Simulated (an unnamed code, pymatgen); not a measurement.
**Diffraction from CuPb₂SO₂ with S on site 3 exchanged with O on site 4**

Space group P4/mmm (no. 123), a = 3.9324 Å, c = 6.8426 Å.

| site | atom | x | y | z |
| --- | --- | --- | --- | --- |
| 2h | Pb | 1/2 | 1/2 | 0.2443 |
| 1b | Cu | 0 | 0 | 1/2 |
| 1a | S | 0 | 0 | 0 |
| 2e | O | 1/2 | 0 | 1/2 |

A made-up structure: cell and coordinates come from a PBE relaxation of a made-up starting structure.

The pattern is calculated, not measured: kinematic powder X-ray diffraction, neutral independent atoms without anomalous dispersion, Lorentz-polarisation factor of an unpolarised beam without monochromator (pymatgen; isotropic B of 0.95 Å² (Pb), 1.08 Å² (Cu), 1.18 Å² (S) and 1.63 Å² (O)).

Radiation: Fe Kα (mean) X-rays, λ = 1.93735 Å; lines of intensity 0.1 or more. Sites are counted in the order of the table. The series: S on site 3 exchanged with O on site 4. At x = 0.5 the mixed sites hold 0.5 S, 0.5 O (multiplicity 1); 0.75 O, 0.25 S (multiplicity 2), and the other members scale with x.

The cell is held, so positions stay and only intensities move (strongest line of each pattern = 100).

```csv
2θ (°),hkl,x = 0,0.08,0.25,0.5
16.28,001,3.6,4.1,5.0,6.7
28.52,100,55.2,56.0,57.7,60.3
32.90,002,15.1,15.1,15.3,15.6
33.01,101,2.1,2.2,2.5,3.0
40.77,110,54.7,54.4,53.7,52.6
44.09,102,100.0,100.0,100.0,100.0
50.26,003,0.8,0.9,0.9,1.1
53.35,112,25.4,25.9,27.1,28.8
59.03,200,23.3,23.4,23.7,24.1
61.67,201,0.3,0.4,0.5,0.6
66.64,113,0.3,0.3,0.3,0.3
66.85,210,11.0,11.2,11.5,12.0
68.98,004,7.0,7.1,7.2,7.3
69.25,202,8.3,8.3,8.4,8.6
69.32,211,0.5,0.5,0.6,0.7
76.27,104,7.4,7.5,7.8,8.1
76.53,212,38.0,38.0,38.0,38.0
```

Among lines that reach an intensity of 2 and stay in both lists, at x = 0.5 001 rises most in proportion (3.6 to 6.7). Each list is scaled to its own strongest line, so a change of that line moves all others; ratios of lines are what counts.

The contrast between S and O is 8 electrons for X-rays and 2.96 fm for neutrons (2.847 and 5.803 fm).

Q: Read x from I(001) = 5.33, I(110) = 53.47.

The ratio I(001)/I(110) runs 0.067 at 0, 0.075 at 0.08, 0.094 at 0.25, 0.126 at 0.5. The sample's 0.100 interpolates to 0.303 on a logarithmic scale of the ratio; the value used was 0.3.

The same ends with neutrons of λ = 1.909 Å (isotropic B of 0.94 Å² (Pb), 1.28 Å² (Cu), 1.52 Å² (S) and 1.71 Å² (O)), 2θ from 10° to 105°, the lines of either list (24 at most); a dash means under 0.1:

```
2θ (°)  hkl  x = 0    0.5
 16.04  001   51.1   30.7
 28.09  100    9.4    5.8
 32.40  002    0.5    0.5
 32.52  101    6.2    3.1
 40.15  110   21.9   26.8
 43.41  102  100.0  100.0
 43.50  111    5.9    5.4
 49.48  003    7.5    4.8
 52.51  112   31.6   21.1
 57.87  103    0.6    0.1
 58.09  200   55.5   50.5
 60.68  201   14.6    8.9
 65.54  113    0.9    0.9
 65.74  210    4.1    2.6
 67.83  004   20.8   18.9
 68.10  202    0.3    0.2
 68.17  211    3.1    1.6
 74.96  104    3.2    2.1
 75.22  212   74.9   74.5
 79.72  203   12.5    8.1
 81.86  114   13.0   15.5
 86.53  213    0.6    0.1
 86.71  220   28.4   25.8
 88.45  005    1.3    0.7
```

Measured cost of this study's runs, whether or not they are used above (CuPb2SO2), all on 4 threads of Arm Neoverse V2, shared host:

| program | run | level | atoms | k-mesh | cutoff | runs | wall time |
| --- | --- | --- | --- | --- | --- | --- | --- |
| pymatgen | X-ray powder pattern | – | – | – | – | 5 | 1.4 to 1.5 s each |
| pymatgen | neutron powder pattern | – | – | – | – | 2 | 1.4 s each |
| unnamed code | cell relaxation | PBE, spin-polarised | 6 | 7×7×4 | 420 eV | 1 | 71 s |

[Logs are printed without paths, hosts, clocks, repeated set-up lines and the standing remarks that a program may print on its own settings, such as how far it seeks lower states.]

[A formula made up here can match a known compound.]
